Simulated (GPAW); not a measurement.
# rock-salt (TiC)₁₋ₓ(ZrC)ₓ at x = 0.25: the C K absorption edge

Aim: the C K edge in rock-salt (TiC)₁₋ₓ(ZrC)ₓ at x = 0.25, one member of a composition series.

Method: X-ray absorption from dipole matrix elements to empty bands, plane-wave PAW LDA, in GPAW 26.7.0.

Most raw output is cut from this account.

### 1. The structure

The cell holds 16 atoms: 2 Zr, 8 C and 6 Ti. Cell: a = 6.252 Å, b = 6.252 Å, c = 6.252 Å, α = 60.0°, β = 60.0°, γ = 60.0°. 16-atom rock-salt cell, 2 of 8 Ti sites taken by Zr at random, lattice constants typed for the ends and interpolated (Vegard).

### 2. Relaxation

Bond lengths around the absorber set the edge shape, so the atoms are relaxed before any spectrum.

File relax.py:

```python
import numpy as np
from ase import Atoms
from ase.parallel import parprint, paropen
from gpaw import GPAW, PW, FermiDirac, Mixer, MixerDif, setup_paths
from ase.optimize import BFGS

atoms = Atoms('ZrCTiCTiCTiCTiCZrCTiCTiC',
    cell=[[0, 4.421, 4.421],
     [4.421, 0, 4.421],
     [4.421, 4.421, 0]],
    scaled_positions=[[0.999335, 0.998792, 0.997719],
     [0.753158, 0.249419, 0.252513],
     [0.998597, 0.998013, 0.49974],
     [0.750132, 0.24925, 0.750683],
     [0.001828, 0.502372, 0.998877],
     [0.749222, 0.75295, 0.249146],
     [0.994666, 0.496941, 0.500262],
     [0.749812, 0.751299, 0.750033],
     [0.500088, 0.998327, 0.002949],
     [0.249891, 0.251906, 0.250896],
     [0.500667, 0.001778, 0.49854],
     [0.246347, 0.253519, 0.744579],
     [0.498519, 0.502141, 0.998578],
     [0.248297, 0.748609, 0.248168],
     [0.4942, 0.500426, 0.49845],
     [0.247061, 0.749767, 0.748867]],
    pbc=True)
atoms.calc = GPAW(legacy_gpaw=True, mode=PW(500, force_complex_dtype=True), xc='LDA', setups={},
    kpts={'size': (4, 4, 4), 'gamma': True}, occupations=FermiDirac(0.08),
    charge=0, mixer=Mixer(0.1, 5, 50), maxiter=150,
    convergence={'density': 0.0001, 'eigenstates': 1e-6}, txt='relax.txt')
steps = []
opt = BFGS(atoms, logfile='-')
opt.attach(lambda: steps.append([atoms.get_potential_energy(), float(np.linalg.norm(atoms.get_forces(), axis=1).max())]))
done = opt.run(fmax=0.05, steps=30)
out = dict(done=bool(done), steps=steps, frac=atoms.get_scaled_positions().tolist())
import json
with paropen('out.json', 'w') as f:
    json.dump(out, f)
```

The run is started by

```bash
> OMP_NUM_THREADS=1 mpirun -n 4 gpaw python relax.py
```

The job ended after 12 min (4 MPI ranks of Arm Neoverse V2, shared host; peak memory 0.43 GiB; 48 min of CPU time).

In 8 steps the energy fell by 389 meV (energies extrapolated to zero smearing) and the largest force to 0.036 eV/Å. Atom 6 (C; the text counts from 1, the script from 0) is among those that moved most, by 0.08 Å.

### 3. Ground state of the crystal

The ground state comes first: it tells whether the system has a gap, which decides how the excited electron is treated.

File scf.py:

```python
import numpy as np
from ase import Atoms
from ase.parallel import parprint, paropen
from gpaw import GPAW, PW, FermiDirac, Mixer, MixerDif, setup_paths
from gpaw.test import gen
setup_paths.insert(0, '.')
gen('C', name='nch1s', xcname='LDA', corehole=(1, 0, 0), write_xml=True)
from gpaw.mpi import world
world.barrier()

atoms = Atoms('ZrCTiCTiCTiCTiCZrCTiCTiC',
    cell=[[0, 4.421, 4.421],
     [4.421, 0, 4.421],
     [4.421, 4.421, 0]],
    scaled_positions=[[0.9988738, 0.0002773, 0.9994413],
     [0.7488038, 0.2609989, 0.249387],
     [0.9988248, 0.0004165, 0.4994218],
     [0.7436755, 0.2555843, 0.7440637],
     [0.9987688, 0.5003192, 0.9992958],
     [0.7487698, 0.7396245, 0.2492611],
     [0.9990887, 0.5004331, 0.4992008],
     [0.7540659, 0.7450806, 0.7546172],
     [0.498977, 0.0003283, 0.9992141],
     [0.2435121, 0.2555695, 0.2441477],
     [0.4987727, 0.0003985, 0.4993967],
     [0.24877, 0.2611741, 0.7494091],
     [0.4988016, 0.5003029, 0.9994932],
     [0.2541473, 0.7451289, 0.2546828],
     [0.4990143, 0.5003356, 0.4994438],
     [0.2489707, 0.7395424, 0.7495317]],
    pbc=True)
atoms.calc = calc = GPAW(legacy_gpaw=True, mode=PW(500, force_complex_dtype=True), xc='LDA', setups={1: 'nch1s'},
    kpts={'size': (4, 4, 4), 'gamma': True}, occupations=FermiDirac(0.05),
    charge=0, mixer=Mixer(0.1, 5, 50), maxiter=150,
    convergence={'density': 0.0001, 'eigenstates': 1e-6}, txt='scf.txt')
energy = atoms.get_potential_energy() + calc.get_reference_energy()
ef = calc.get_fermi_level()
out = dict(energy=energy, fermi=ef, forces=atoms.get_forces().tolist())
parprint(f'all-electron energy {energy:.4f} eV, Fermi level {ef:.4f} eV')
ev = np.array([[calc.get_eigenvalues(k, s) for k in range(len(calc.get_ibz_k_points()))] for s in range(calc.get_number_of_spins())])
out['homo'], out['lumo'], out['counts'] = ev[ev < ef].max(), ev[ev > ef].min(), sorted(set((ev < ef).sum((0, 2)).tolist()))
out['filled'] = (ev[:, 0] < ef).sum(1).tolist()
import json
with paropen('out.json', 'w') as f:
    json.dump(out, f)
```

The run is started by

```bash
> OMP_NUM_THREADS=1 mpirun -n 4 gpaw python scf.py
```

The job ended after 2.5 min (4 MPI ranks; peak memory 0.43 GiB).

The mesh shows no gap, so the system is treated as a metal and the core electron is put at the Fermi level (neutral cell).

### 4. Cell without a hole, the energy reference

The photon energy needs a difference of total energies, so the cell and mesh of the coming hole run are first run without a hole.

scf.py: that of step 3 with these lines changed.

```diff
@@ -32,3 +32,3 @@
 atoms.calc = calc = GPAW(legacy_gpaw=True, mode=PW(500, force_complex_dtype=True), xc='LDA', setups={1: 'nch1s'},
-    kpts={'size': (4, 4, 4), 'gamma': True}, occupations=FermiDirac(0.05),
+    kpts={'size': (4, 4, 4), 'gamma': True}, occupations=FermiDirac(0.1),
     charge=0, mixer=Mixer(0.1, 5, 50), maxiter=150,
```

Elapsed: 2.7 min, on 4 MPI ranks; peak memory 0.43 GiB; 11 min of CPU time.

Reference energy: -342923.133 eV with the cores included.

### 5. Spectrum with XCH, C atom 2

The holes are 6.3 Å apart. In GPAW the data set carries the hole's charge, so charge=0 means a charged cell and charge=-1 a neutral one. The excited electron is kept in the cell, where it fills the lowest empty states and screens the hole. After the field has converged, empty bands are computed with the density fixed and the dipole matrix elements are summed.

The absorber has 2 Ti at 2.16 Å, 2 Ti at 2.21 Å and 2 Zr at 2.26 Å (distorted octahedral).

File xas.py:

```python
import numpy as np
from ase import Atoms
from ase.parallel import parprint, paropen
from gpaw import GPAW, PW, FermiDirac, Mixer, MixerDif, setup_paths
from gpaw.test import gen
setup_paths.insert(0, '.')
gen('C', name='fch1s', xcname='LDA', corehole=(1, 0, 1), write_xml=True)
from gpaw.mpi import world
world.barrier()

atoms = Atoms('ZrCTiCTiCTiCTiCZrCTiCTiC',
    cell=[[0, 4.421, 4.421],
     [4.421, 0, 4.421],
     [4.421, 4.421, 0]],
    scaled_positions=[[0.9988738, 0.0002773, 0.9994413],
     [0.7488038, 0.2609989, 0.249387],
     [0.9988248, 0.0004165, 0.4994218],
     [0.7436755, 0.2555843, 0.7440637],
     [0.9987688, 0.5003192, 0.9992958],
     [0.7487698, 0.7396245, 0.2492611],
     [0.9990887, 0.5004331, 0.4992008],
     [0.7540659, 0.7450806, 0.7546172],
     [0.498977, 0.0003283, 0.9992141],
     [0.2435121, 0.2555695, 0.2441477],
     [0.4987727, 0.0003985, 0.4993967],
     [0.24877, 0.2611741, 0.7494091],
     [0.4988016, 0.5003029, 0.9994932],
     [0.2541473, 0.7451289, 0.2546828],
     [0.4990143, 0.5003356, 0.4994438],
     [0.2489707, 0.7395424, 0.7495317]],
    pbc=True)
atoms.calc = calc = GPAW(legacy_gpaw=True, mode=PW(500, force_complex_dtype=True), xc='LDA', setups={1: 'fch1s'},
    kpts={'size': (4, 4, 4), 'gamma': True}, occupations=FermiDirac(0.1),
    charge=-1, mixer=Mixer(0.1, 5, 50), maxiter=150,
    convergence={'density': 0.0001, 'eigenstates': 1e-6}, txt='scf.txt')
energy = atoms.get_potential_energy() + calc.get_reference_energy()
ef = calc.get_fermi_level()
out = dict(energy=energy, fermi=ef, forces=atoms.get_forces().tolist())
parprint(f'all-electron energy {energy:.4f} eV, Fermi level {ef:.4f} eV')
ev = np.array([[calc.get_eigenvalues(k, s) for k in range(len(calc.get_ibz_k_points()))] for s in range(calc.get_number_of_spins())])
out['homo'], out['lumo'], out['counts'] = ev[ev < ef].max(), ev[ev > ef].min(), sorted(set((ev < ef).sum((0, 2)).tolist()))
out['filled'] = (ev[:, 0] < ef).sum(1).tolist()

from ase.units import Ha
from gpaw.xas import dipole_matrix_elements
nb = int(calc.get_number_of_electrons() / 2) + 130
top, nb = nb, nb + 8 + nb // 12
nscf = calc.fixed_density(kpts={'size': (6, 6, 6), 'gamma': True}, nbands=nb,
    convergence={'bands': top, 'eigenstates': 5e-3}, maxiter=60, txt='nscf.txt')
cell = atoms.cell.array
ops = [cell.T @ U.T @ np.linalg.inv(cell.T) for U in nscf.wfs.kd.symmetry.op_scc]
E = np.arange(-6, 30, 0.1)
fwhm = np.interp(E, [4, 25], [0.9, 3.5])
Y, X, zero, highest = 0, 0, 1e9, 1e9
for spin in range(nscf.get_number_of_spins()):
    wfs = nscf.wfs
    mine = wfs.bd.get_slice()  # this rank's bands
    A = dipole_matrix_elements(wfs.setups[1])
    eps = np.zeros((wfs.kd.nibzkpts, nb))
    d = np.zeros((3, A.shape[1], wfs.kd.nibzkpts, nb), complex)
    for kpt in wfs.kpt_u:
        if kpt.s == spin and 1 in kpt.P_ani:
            eps[kpt.k, mine] = kpt.eps_n * Ha
            d[:, :, kpt.k, mine] = (kpt.weight * wfs.nspins / 2) ** 0.5 * np.inner(A, kpt.P_ani[1])
    world.sum(eps)
    world.sum(d)
    T = np.einsum('amkn,bmkn->abkn', d, d.conj()).real
    T = sum(np.einsum('ai,ijkn,bj->abkn', R, T, R) for R in ops) / len(ops)
    empty = eps > ef
    zero, highest = min(zero, eps[empty].min()), min(highest, eps[:, top - 1].min())
    lines = [(eps, T, empty)] if spin == 0 else lines + [(eps, T, empty)]
for eps, T, empty in lines:
    f = np.einsum('aakn->akn', T).reshape(3, -1)
    x = eps.ravel() - zero
    w = np.interp(x, E, fwhm) / 2.35482
    g = np.exp(-0.5 * ((E[:, None] - x) / w) ** 2) / (w * (2 * np.pi) ** 0.5)
    Y = Y + (f * empty.ravel()) @ g.T
    X = X + (f * ~empty.ravel()) @ g.T
out.update(E=E.round(2).tolist(), xas=Y.tolist(), xes=X.tolist(), zero=zero, valid=highest - zero, nk=len(eps), nb=nb)
for i in range(0, len(E), 10):
    parprint(f'{E[i]:7.2f}', *(f'{v:10.3e}' for v in Y[:, i]))
import json
with paropen('out.json', 'w') as f:
    json.dump(out, f)
```

The run is started by

```bash
> OMP_NUM_THREADS=1 mpirun -n 4 gpaw python xas.py
```

Elapsed: 12 min, on 4 MPI ranks; peak memory 1.2 GiB; 48 min of CPU time.

The C K spectrum, C atom 2, excited-electron core hole (neutral cell) (energy from the lowest empty level; intensity scaled to a mean of 1 over the first 20 eV):

| E (eV) | isotropic | ε ∥ x | ε ∥ y |
| --- | --- | --- | --- |
| -2.00 | 0.00 | 0.00 | 0.00 |
| -1.25 | 0.00 | 0.00 | 0.00 |
| -0.50 | 0.07 | 0.08 | 0.07 |
| 0.25 | 0.55 | 0.58 | 0.51 |
| 1.00 | 0.82 | 0.90 | 0.66 |
| 1.75 | 1.13 | 1.34 | 0.69 |
| 2.50 | 1.57 | 1.64 | 1.41 |
| 3.25 | 1.73 | 1.42 | 2.36 |
| 4.00 | 1.92 | 1.34 | 3.09 |
| 4.75 | 1.37 | 1.22 | 1.68 |
| 5.50 | 1.04 | 0.95 | 1.22 |
| 6.25 | 0.70 | 0.45 | 1.21 |
| 7.00 | 0.42 | 0.39 | 0.48 |
| 7.75 | 0.70 | 0.99 | 0.11 |
| 8.50 | 0.97 | 1.37 | 0.17 |
| 9.25 | 1.00 | 1.29 | 0.44 |
| 10.00 | 0.94 | 1.00 | 0.82 |
| 10.75 | 0.91 | 0.86 | 1.01 |
| 11.50 | 1.04 | 0.97 | 1.17 |
| 12.25 | 1.44 | 1.35 | 1.60 |
| 13.00 | 1.70 | 1.60 | 1.92 |
| 13.75 | 1.57 | 1.49 | 1.74 |
| 14.50 | 1.24 | 1.24 | 1.24 |
| 15.25 | 0.92 | 1.00 | 0.78 |
| 16.00 | 0.67 | 0.75 | 0.53 |
| 16.75 | 0.53 | 0.55 | 0.48 |
| 17.50 | 0.49 | 0.46 | 0.54 |
| 18.25 | 0.48 | 0.45 | 0.56 |
| 19.00 | 0.46 | 0.44 | 0.51 |
| 19.75 | 0.41 | 0.41 | 0.42 |
| 20.50 | 0.36 | 0.37 | 0.36 |
| 21.25 | 0.32 | 0.33 | 0.32 |
| 22.00 | 0.29 | 0.29 | 0.30 |
| 22.75 | 0.27 | 0.27 | 0.29 |
| 23.50 | 0.27 | 0.27 | 0.29 |
| 24.25 | 0.31 | 0.31 | 0.32 |
| 25.00 | 0.40 | 0.40 | 0.40 |
| 25.75 | 0.54 | 0.54 | 0.54 |
| 26.50 | 0.70 | 0.70 | 0.69 |
| 27.25 | 0.83 | 0.83 | 0.83 |
| 28.00 | 0.92 | 0.91 | 0.93 |
| 28.75 | 0.95 | 0.95 | 0.97 |
| 29.50 | 0.96 | 0.95 | 0.97 |

Main maxima below 24 eV (height): 3.0 eV (1.77), 4.1 eV (1.92), 9.0 eV (1.02) and 13.1 eV (1.71). A K edge sees empty p states; the first features are C p mixed into the empty d states of the Ti and Zr neighbours, and the broad ones above probably into the cations' higher empty bands.

The total-energy difference is 284.80 eV. One term is added: -6.67 eV, since the hole is spin-paired here and a spin-polarised one costs that much less in the free atom (computed apart). The photon energy is then 278.13 eV. The functional leaves an error in such absolute values: in the free atom LDA prices this hole 2.9 eV below PBE (computed apart), and PBE is itself good to a few eV.

### 6. Cell without a hole, the energy reference

The absorbing element, whose data set is made anew, changes for the next run, so it gets a reference energy of its own.

scf.py: that of step 4 with these lines changed.

```diff
@@ -6,3 +6,3 @@
 setup_paths.insert(0, '.')
-gen('C', name='nch1s', xcname='LDA', corehole=(1, 0, 0), write_xml=True)
+gen('Ti', name='nch1s', xcname='LDA', corehole=(1, 0, 0), write_xml=True)
 from gpaw.mpi import world
@@ -31,3 +31,3 @@
     pbc=True)
-atoms.calc = calc = GPAW(legacy_gpaw=True, mode=PW(500, force_complex_dtype=True), xc='LDA', setups={1: 'nch1s'},
+atoms.calc = calc = GPAW(legacy_gpaw=True, mode=PW(500, force_complex_dtype=True), xc='LDA', setups={2: 'nch1s'},
     kpts={'size': (4, 4, 4), 'gamma': True}, occupations=FermiDirac(0.1),
```

The run is started by

```bash
> OMP_NUM_THREADS=1 mpirun -n 4 gpaw python scf.py
```

Elapsed: 2.7 min, on 4 MPI ranks; peak memory 0.43 GiB.

Reference energy: -342923.133 eV with the cores included.

### 7. Spectrum with XCH, Ti atom 3

The holes are 6.3 Å apart. The excited electron is kept in the cell, where it fills the lowest empty states and screens the hole. After the field has converged, empty bands are computed with the density fixed and the dipole matrix elements are summed.

The absorber has 6 C at 2.21 Å (octahedral).

xas.py: that of step 5 with these lines changed.

```diff
@@ -6,3 +6,3 @@
 setup_paths.insert(0, '.')
-gen('C', name='fch1s', xcname='LDA', corehole=(1, 0, 1), write_xml=True)
+gen('Ti', name='fch1s', xcname='LDA', corehole=(1, 0, 1), write_xml=True)
 from gpaw.mpi import world
@@ -31,3 +31,3 @@
     pbc=True)
-atoms.calc = calc = GPAW(legacy_gpaw=True, mode=PW(500, force_complex_dtype=True), xc='LDA', setups={1: 'fch1s'},
+atoms.calc = calc = GPAW(legacy_gpaw=True, mode=PW(500, force_complex_dtype=True), xc='LDA', setups={2: 'fch1s'},
     kpts={'size': (4, 4, 4), 'gamma': True}, occupations=FermiDirac(0.1),
@@ -52,3 +52,3 @@
 E = np.arange(-6, 30, 0.1)
-fwhm = np.interp(E, [4, 25], [0.9, 3.5])
+fwhm = np.interp(E, [4, 25], [0.94, 3.5])
 Y, X, zero, highest = 0, 0, 1e9, 1e9
@@ -57,3 +57,3 @@
     mine = wfs.bd.get_slice()  # this rank's bands
-    A = dipole_matrix_elements(wfs.setups[1])
+    A = dipole_matrix_elements(wfs.setups[2])
     eps = np.zeros((wfs.kd.nibzkpts, nb))
@@ -61,5 +61,5 @@
     for kpt in wfs.kpt_u:
-        if kpt.s == spin and 1 in kpt.P_ani:
+        if kpt.s == spin and 2 in kpt.P_ani:
             eps[kpt.k, mine] = kpt.eps_n * Ha
-            d[:, :, kpt.k, mine] = (kpt.weight * wfs.nspins / 2) ** 0.5 * np.inner(A, kpt.P_ani[1])
+            d[:, :, kpt.k, mine] = (kpt.weight * wfs.nspins / 2) ** 0.5 * np.inner(A, kpt.P_ani[2])
     world.sum(eps)
```

The run is started by

```bash
> OMP_NUM_THREADS=1 mpirun -n 4 gpaw python xas.py
```

Run time: 13 min. Hardware: 4 MPI ranks; peak memory 1.2 GiB.

The Ti K spectrum, Ti atom 3, excited-electron core hole (neutral cell) (energy from the lowest empty level; intensity scaled to a mean of 1 over the first 20 eV):

| E (eV) | isotropic | ε ∥ x | ε ∥ y |
| --- | --- | --- | --- |
| -2.00 | 0.00 | 0.00 | 0.00 |
| -1.25 | 0.00 | 0.00 | 0.00 |
| -0.50 | 0.03 | 0.03 | 0.03 |
| 0.25 | 0.15 | 0.16 | 0.14 |
| 1.00 | 0.11 | 0.11 | 0.09 |
| 1.75 | 0.12 | 0.12 | 0.11 |
| 2.50 | 0.18 | 0.20 | 0.14 |
| 3.25 | 0.27 | 0.30 | 0.22 |
| 4.00 | 0.27 | 0.29 | 0.25 |
| 4.75 | 0.40 | 0.38 | 0.44 |
| 5.50 | 0.54 | 0.53 | 0.56 |
| 6.25 | 0.36 | 0.36 | 0.35 |
| 7.00 | 0.12 | 0.13 | 0.12 |
| 7.75 | 0.14 | 0.14 | 0.13 |
| 8.50 | 0.30 | 0.30 | 0.30 |
| 9.25 | 0.59 | 0.58 | 0.62 |
| 10.00 | 1.00 | 0.95 | 1.11 |
| 10.75 | 1.19 | 1.11 | 1.35 |
| 11.50 | 1.12 | 1.09 | 1.19 |
| 12.25 | 1.25 | 1.32 | 1.12 |
| 13.00 | 1.67 | 1.80 | 1.42 |
| 13.75 | 1.99 | 2.06 | 1.84 |
| 14.50 | 2.00 | 2.00 | 2.00 |
| 15.25 | 1.94 | 1.93 | 1.97 |
| 16.00 | 2.00 | 2.00 | 2.01 |
| 16.75 | 2.10 | 2.07 | 2.15 |
| 17.50 | 2.09 | 2.03 | 2.20 |
| 18.25 | 1.92 | 1.85 | 2.05 |
| 19.00 | 1.65 | 1.61 | 1.73 |
| 19.75 | 1.40 | 1.39 | 1.40 |
| 20.50 | 1.21 | 1.23 | 1.16 |
| 21.25 | 1.07 | 1.10 | 1.02 |
| 22.00 | 0.98 | 1.01 | 0.93 |
| 22.75 | 0.92 | 0.94 | 0.88 |
| 23.50 | 0.90 | 0.92 | 0.87 |
| 24.25 | 0.94 | 0.95 | 0.92 |
| 25.00 | 1.04 | 1.04 | 1.03 |
| 25.75 | 1.16 | 1.16 | 1.16 |
| 26.50 | 1.26 | 1.26 | 1.28 |
| 27.25 | 1.31 | 1.31 | 1.33 |
| 28.00 | 1.31 | 1.31 | 1.31 |
| 28.75 | 1.29 | 1.29 | 1.27 |
| 29.50 | 1.27 | 1.28 | 1.23 |

Main maxima below 29 eV (height): 0.4 eV (0.16), 5.5 eV (0.54), 10.7 eV (1.19), 14.1 eV (2.02), 17.1 eV (2.11) and 27.5 eV (1.32). A K edge sees empty p states. The first eV above the zero hold little dipole weight, as the lowest empty bands are of d character; the main edge, of 4p character, rises through 0.6 near 9 eV above the zero.

The total-energy difference is 4970.02 eV. One term is added: -22.68 eV, since the hole is spin-paired here and a spin-polarised one costs that much less in the free atom (computed apart). The photon energy is then 4947.34 eV. The tabulated edge of the element is 4966 eV. The functional leaves an error in such absolute values: in the free atom LDA prices this hole 13.2 eV below PBE (computed apart), and PBE is itself good to a few eV.

### 8. Outcome

- absorber and edge: C K, atom 2 of the ground-state input (counted from 1)
- surroundings: 2 Ti at 2.16 Å, 2 Ti at 2.21 Å and 2 Zr at 2.26 Å (distorted octahedral)
- highest intensity below 16 eV: 4.1 eV above the zero, height 1.92
- photon energy of the zero, with the added terms: 278.1 eV (raw 284.8 eV; LDA puts this hole about 3 eV below PBE, itself good to a few eV)

In words: The C K edge of atom 2, with 2 Ti at 2.16 Å, 2 Ti at 2.21 Å and 2 Zr at 2.26 Å (distorted octahedral), has its highest intensity of the first 16 eV at 4.1 eV above the zero, near 282 eV in photon energy (LDA puts this hole about 3 eV below PBE, itself good to a few eV), 1.9 times the mean level of the first 20 eV (Gaussian full width 0.9 eV up to 4 eV, rising linearly to 3.5 eV at 25 eV). At the C K edge of atom 2 polarisation matters most near 4.0 eV, where the curves differ by 1.8 on this scale. The holes are only 6.3 Å apart, so the shape is probably not converged with cell size; no larger cell was run here.

[Logs are printed without paths, hosts, clocks, repeated set-up lines and the standing remarks that a program may print on its own settings, such as how far it seeks lower states.]

[Hosts, paths, dates, database ids (printed as entryN), source tags and the programs' standing remarks are cut or masked in the printed files.]

[Lists of maxima count a maximum above −3 eV only where it reaches 4 % of the highest in the window and stands out from its surroundings by 2 % of it (1.5 % where it reaches 55 %); shoulders and weaker maxima are passed over, and of the rest the first, up to two pre-edge ones and the few strongest are named.]
